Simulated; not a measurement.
**Quasiparticle gap of MoSSe/WS2 (heterobilayer)**

Wanted: the fundamental gap of MoSSe/WS2 (heterobilayer) with a many-body correction, and what it costs.

Main program and level: unnamed code; LDA, then G0W0 on it, plane waves, PAW.

Most raw output is cut from this account.

**1. The structure**

The cell holds 6 atoms: 1 Mo, 3 S, 1 Se and 1 W. Its edges and angles: a = 3.219 Å, b = 3.219 Å, c = 46.000 Å, α = 90.0°, β = 90.0°, γ = 120.0°. It derives from Mo1S1Se1. Regions: layer 1 (MoSSe), 3 atoms (1 Mo, 1 S and 1 Se); layer 2 (WS2), 3 atoms (1 W and 2 S). Vacuum lies along c.

The start is a generated structure, not a measured one. Spin-orbit coupling is left out unless a step names it. The Coulomb interaction is cut off across the vacuum.

**2. Relaxing the structure**

A relaxation at this level of theory: leftover forces would pass straight into the levels.

This step: DFT, LDA, plane waves, PAW; PAW set soft_1.

input.yaml reads:

```yaml
crystal:
  lattice:
    - [3.21875, 0.0, 0.0]
    - [-1.609375, 2.7875192684, 0.0]
    - [0.0, 0.0, 46.0]
  atoms:
    - { symbol: Mo, position: [0.3333333333, 0.6666666667, 0.4332608696] }
    - { symbol: S, position: [0.6666666667, 0.3333333333, 0.4684782609] }
    - { symbol: Se, position: [0.6666666667, 0.3333333333, 0.3980434783] }
    - { symbol: W, position: [0.0, 0.0, 0.5678260869] }
    - { symbol: S, position: [0.3333333333, 0.6666666667, 0.6019565217] }
    - { symbol: S, position: [0.3333333333, 0.6666666667, 0.5336956521] }
  periodic: [true, true, false]
kpoints:
  mp_grid: { grid: [9, 9, 1] }
hamiltonian:
  xc: lda
  pseudopotentials: { kind: paw, paw: { folder: soft_1 }, xc_functional: pbe }
scf:
  occupations: { method: fermi_dirac, width: 0.02 }
relax:
  f_tol: 0.01
  max_steps: 100
  cell: {}
```

Command:

```sh
$ dft run input.yaml --threads 2 --pin off --max-ram 92160MiB --backend cuda --events-out ev --progress --plain --runs-dir out --devices 1 --max-vram 13GiB
```

Run time: 29 s. Hardware: 1 × NVIDIA H100 80GB HBM3 (shared by 6 runs) with 2 threads of AMD EPYC 7R13 (Zen 3), shared host; peak memory 1.1 GiB.

The steps of the relaxation:

```tsv
step	energy less that of the first step (eV)	largest force component (eV/Å)	volume (Å³)
1	0.0000	2.3531	412.73
2	-0.1907	0.9092	388.41
3	-0.2272	0.0785	398.29
4	-0.2290	0.0670	396.92
5	-0.2294	0.0210	396.54
6	-0.2294	0.0034	396.54
7*	-0.2283	0.0035	396.54
```

Relaxation steps marked * repeat the geometry before them on a plane-wave basis chosen anew for their cell, so energy and pressure can jump there.

The run keeps the 6 symmetry operations that it works with, so distortions that break them were not tested.

```tsv
cell as run	before	after	change
a (Å)	3.219	3.155	-2.0 %
b (Å)	3.219	3.155	-2.0 %
```

The atoms that moved most (Å, along periodic axes as changes of fractional coordinates times the final cell, across vacuum about the mean position):

```tsv
atom	dx	dy	dz	length
Mo1	0.000	0.000	0.135	0.135
S5	0.000	0.000	-0.098	0.098
W4	0.000	0.000	-0.078	0.078
S6	0.000	0.000	-0.059	0.059
Se3	0.000	0.000	0.055	0.055
S2	0.000	0.000	0.045	0.045
```

Final coordinates:

```xyz
6
Lattice="3.1550 0.0000 0.0000 -1.5775 2.7323 0.0000 0.0000 0.0000 46.0000" Properties=species:S:1:pos:R:3
Mo    0.0000    1.8215   20.0647
S     1.5775    0.9108   21.5949
Se    1.5775    0.9108   18.3653
W     0.0000    0.0000   26.0420
S     0.0000    1.8215   27.5920
S     0.0000    1.8215   24.4913
```

**3. Bands along the symmetry lines**

The cheap functional maps the bands first; the places of the edges decide which points the dearer methods must see.

The cell differs from the one that the last finished run ended in (c 46.000 → 41.700 Å).

input.yaml reads:

```yaml
crystal:
  lattice:
    - [3.1550065893, 0.0, 0.0]
    - [-1.5775032947, 2.7323158554, 0.0]
    - [0.0, 0.0, 41.7]
  atoms:
    - { symbol: Mo, position: [0.3333333333, 0.6666666667, 0.4301214285] }
    - { symbol: S, position: [0.6666666667, 0.3333333333, 0.4668163373] }
    - { symbol: Se, position: [0.6666666667, 0.3333333333, 0.3893680195] }
    - { symbol: W, position: [0.0, 0.0, 0.5734614976] }
    - { symbol: S, position: [0.3333333333, 0.6666666667, 0.6106319805] }
    - { symbol: S, position: [0.3333333333, 0.6666666667, 0.5362741724] }
  periodic: [true, true, false]
kpoints:
  mp_grid: { grid: [9, 9, 1] }
  band_path:
    path:
      - [0, 0, 0]
      - [0.5, 0, 0]
      - [0.3333333333333, 0.3333333333333, 0]
      - [0, 0, 0]
    npoints: 10
hamiltonian:
  xc: lda
  pseudopotentials: { kind: paw, paw: { folder: soft_1 }, xc_functional: pbe }
scf:
  occupations: { method: fermi_dirac, width: 0.02 }
  n_extra_bands: 6
output:
  eigenvalues: true
  forces: true
  stress: true
  write_density: true
  write_potential: true
  elf: true
  volumetric_format: npy
```

Run time: 7.7 s. Hardware: 1 × NVIDIA H100 80GB HBM3 (shared by 6 runs) with 2 threads; peak memory 1.1 GiB.

This step gave:

* filled bands: 31
* gap: 0.8764 eV
* valence top at: Γ
* conduction bottom at: k = (0.167, 0.167, 0.000)
* least direct gap: 1.578 eV
* cell height: 41.7 Å
* thickness between outer atoms: 9.227 Å
* ionisation potential (top face): 5.463 eV
* electron affinity (top face): 4.587 eV

The gap is indirect, with the least direct gap 0.70 eV higher.

Electronic bands along the path, in eV, zero at the top of the highest nominally filled band:

```tsv
point	band 28	band 29	band 30	band 31	band 32	band 33	band 34	band 35
Γ	-1.89	-1.89	-1.04	0.00	2.24	2.24	2.45	2.45
halfway	-2.12	-2.02	-1.56	-1.34	1.13	1.73	1.86	2.13
M	-1.75	-1.52	-1.38	-1.35	1.60	1.92	2.40	2.88
halfway	-2.81	-2.55	-1.05	-0.93	1.45	2.07	2.24	2.55
K	-3.05	-2.78	-0.80	-0.52	1.06	1.32	1.93	2.53
halfway	-1.97	-1.78	-1.41	-1.39	0.88	1.56	1.70	1.99
Γ	-1.89	-1.89	-1.04	0.00	2.24	2.24	2.45	2.45
```

Valence density in the ca plane at fractional y = 0.667, with atoms of Mo and S within 0.2 Å of it. It is the smooth field of the valence electrons, not physical close to the nuclei.

Ten steps, logarithmic in the rise over the least value, from '0' (0.0 e/Å³) to '9' (6.9 e/Å³), each cell a mean:
```
13444433334444321112333455433221000000000000
13444433334444321112233455433211000000000000
12344444544443211134444444444432100000000000
11233457875432111345655434456553100000000000
01123479997422112455455433565564200000000000
01123479997421112455455433554564200000000000
01233468875332111355665434556553100000000000
12344445554443211234444444444432100000000000
```
Columns run along c (16.0 Å, from fractional 0.36 to 0.75 of the cell), rows up along a (3.2 Å). Atoms in or near the plane, at fractional coordinates: Mo at (0.43, 0.33), S at (0.61, 0.33), S at (0.54, 0.33).

Electrostatic potential energy in the ca plane at fractional y = 0.667, with atoms of Mo and S within 0.2 Å of it. With pseudopotentials it is smooth inside the atoms' cores, unlike the true potential.

Values in eV, 5 rows by 16 columns, each cell a mean:
```
  0   0   0   0   0  -1  -6 -15  -7  -6 -12  -4  -1  -4 -16 -19
  0   0   0   0   0  -1  -4 -11 -13 -15  -9  -3  -2 -10 -12 -13
  0   0   0   0   0  -1  -2  -5 -37 -43  -6  -1 -10 -42 -14 -11
  0   0   0   0   0  -1  -2  -5 -42 -47  -6  -1 -13 -46 -17 -12
  0   0   0   0   0  -1  -3  -8 -21 -25  -6  -2  -4 -20 -11 -11
```
Columns run along c (16.0 Å, from fractional 0.22 to 0.60 of the cell; values clipped at the 3rd and 97th percentile), rows up along a (3.2 Å). Atoms in or near the plane, at fractional coordinates: Mo at (0.43, 0.33), S at (0.54, 0.33).

**4. One-shot GW**

Now the one-shot GW correction: screening in the RPA, then the self-energy of the levels asked for. This step takes PAW set soft_1 files.

This step: G0W0 on LDA, plane waves, PAW; PAW set soft_1.

input.yaml, the sections that differ from step 3:

```yaml
kpoints:
  mp_grid: { grid: [9, 9, 1] }
scf:
  occupations: { method: fixed }
  convergence: { dr2_threshold: 1.0e-10 }
gw:
  n_empty_bands: 530
  ecut_chi: 75.0
  qp_bands: [v2, c2]
  qp_kpoints: band_edges
  screening: { model: contour_deformation }
# crystal, hamiltonian: as in step 3
# output: removed
```

Run time: 1.8 min. Hardware: 1 × NVIDIA H100 80GB HBM3 (shared by 6 runs) with 2 threads; peak memory 2.8 GiB; 2.7 min of CPU time.

Numbers from this step:

```
bands summed                                 : 561
plane waves in the screening matrix          : 515
q-points in the mesh                         : 81
G0W0 gap on the mesh                         : 1.572 eV
k of the valence top                         : 0, 0, 0
k of the conduction bottom                   : 0.1111, 0.2222, 0
starting gap on the mesh                     : 0.9476 eV
Z at the valence top                         : 0.7444
Z at the conduction bottom                   : 0.7431
least direct G0W0 gap on the computed points : 2.304 eV
```

The gap on the mesh goes from 0.95 eV to 1.57 eV, a correction of +0.62 eV. Between the two edge states, bare exchange in place of the xc potential would open the gap by 4.96 eV, and correlation takes back 4.34 eV. The start differs from the 0.88 eV found before because this mesh misses an edge.

Limits: finite bands, cutoff and mesh; coarse mesh for a sheet; no spin-orbit coupling. v1 is the top filled band, c1 the lowest empty one. The levels before and after the correction (eV, zero at the valence-band top of each column):

```tsv
	conduction bottom	valence top
Kohn-Sham	0.95	0.00
G0W0	1.57	0.00
```

```tsv
	level	occupation	energy (eV)
Kohn-Sham	Γ v2	2	-1.044
Kohn-Sham	Γ v1	2	0.000
Kohn-Sham	Γ c1-c2	0	2.236
Kohn-Sham	(0.111 0.222 0) v2	2	-1.484
Kohn-Sham	(0.111 0.222 0) v1	2	-1.419
Kohn-Sham	(0.111 0.222 0) c1	0	0.948
Kohn-Sham	(0.111 0.222 0) c2	0	1.637
G0W0	Γ v2	2	-1.094
G0W0	Γ v1	2	0.000
G0W0	Γ c1-c2	0	2.887
G0W0	(0.111 0.222 0) v2	2	-1.511
G0W0	(0.111 0.222 0) v1	2	-1.450
G0W0	(0.111 0.222 0) c1	0	1.572
G0W0	(0.111 0.222 0) c2	0	2.287
```

The parts of the quasiparticle energy at the two band edges (eV; QP = start + Σx + Σc − Vxc):

```tsv
run	edge	start	Σx	Σc	Vxc	Z	QP
G0W0	valence top	-5.07	-19.18	0.68	-18.64	0.74	-4.93
G0W0	conduction bottom	-4.13	-13.53	-3.66	-17.95	0.74	-3.36
```

The mesh misses an edge: the LDA gap is 0.95 eV on it and 0.88 eV over path and its own mesh together. Taking the shift of +0.62 eV as rigid gives 1.50 eV for the zone.

**5. What spin-orbit coupling does to the gap**

Spin-orbit coupling can split or shift the edges; a non-collinear run measures by how much.

This step: DFT, LDA with spin-orbit coupling, plane waves, PAW; PAW set soft_1.

Edit input.yaml of step 4 so:

```diff
@@ -15,13 +15,21 @@
   mp_grid: { grid: [9, 9, 1] }
+  band_path:
+    path:
+      - [0.0, 0.0, 0.0]
+      - [0.5, 0.0, 0.0]
+      - [0.3333333333, 0.3333333333, 0.0]
+      - [0.1666666667, 0.1666666667, 0.0]
+    npoints: 1
 hamiltonian:
   xc: lda
-  pseudopotentials: { kind: paw, paw: { folder: soft_1 }, xc_functional: pbe }
+  pseudopotentials: { kind: paw_fr, paw: { folder: soft_1 }, xc_functional: pbe }
 scf:
-  occupations: { method: fixed }
-  convergence: { dr2_threshold: 1.0e-10 }
-gw:
-  n_empty_bands: 530
-  ecut_chi: 75.0
-  qp_bands: [v2, c2]
-  qp_kpoints: band_edges
-  screening: { model: contour_deformation }
+  occupations: { method: fermi_dirac, width: 0.02 }
+  n_extra_bands: 12
+magnetization:
+  noncollinear: true
+  spin_orbit: true
+output:
+  eigenvalues: true
+  forces: true
+  stress: true
```

It took 12 s on 1 × NVIDIA H100 80GB HBM3 (shared by 6 runs) with 2 threads; peak memory 1.2 GiB.

Numbers from this step:

```yaml
gap: 0.8556 eV
valence_top_at: Γ
conduction_bottom_at: k = (0.167, 0.167, 0.000)
least_direct_gap: 1.346 eV
cell_height: 41.7 Å
thickness_between_outer_atoms: 9.227 Å
ionisation_potential_top_face: 5.450 eV
electron_affinity_top_face: 4.594 eV
```

The gap stands −0.02 eV against LDA.

With spin-orbit coupling the LDA gap goes from 0.876 eV to 0.856 eV, a change of −0.021 eV, read at the same corners and edge points and on the mesh. Added to the G0W0 gap, 1.501 eV (1.572 eV on the mesh, less 0.071 eV for edges off it), it gives 1.480 eV.

**6. Summary of results**

```
LDA gap                              : 0.88 eV, indirect
G0W0 gap on the mesh                 : 1.57 eV, from k = Γ to k = (0.111, 0.222, 0.000)
G0W0 gap over the zone (rigid shift) : 1.50 eV
with the spin-orbit change           : 1.48 eV
GW settings                          : 9×9×1 mesh, 530 empty bands, screening to 75 eV, PAW set soft_1 files
known limits                         : not at the basis limit; coarse mesh for a sheet
```

What this shows: The correction moves the gap on the mesh from 0.95 eV to 1.57 eV (+0.62 eV): the valence edge shifts by +0.14 eV and the conduction edge by +0.76 eV on the run's own scale; in a sheet such absolute shifts are far from their band limit. Z is 0.74 and 0.74 at the edges, as usual for well-defined quasiparticles. The GW step took 1.8 min, about 14 times the 7.7 s of the LDA step. The run is at finite bands, cutoff and mesh; with a second rung (245 bands and 41 eV gave 1.52 eV, 561 bands and 75 eV 1.57 eV), a line in one over the bands estimates the limit at 1.61 eV on this mesh. The mesh in the plane is coarse for a sheet; gap and any exciton binding can still move on denser ones.

[Paths, hosts, dates, memory and timing lines, banners, echoed tables and standing remarks are left out of the program output.]

[Logs are printed without paths, hosts, clocks, repeated set-up lines and the standing remarks that a program may print on its own settings, such as how far it seeks lower states.]

[Runs of the session that timed out or met a known fault of the program may be left out.]

[Cells called generated may have been cut or substituted from an entry of the Crystallography Open Database or the Materials Project.]

[Hosts, paths, dates, database ids (printed as entryN), source tags and the programs' standing remarks are cut or masked in the printed files.]
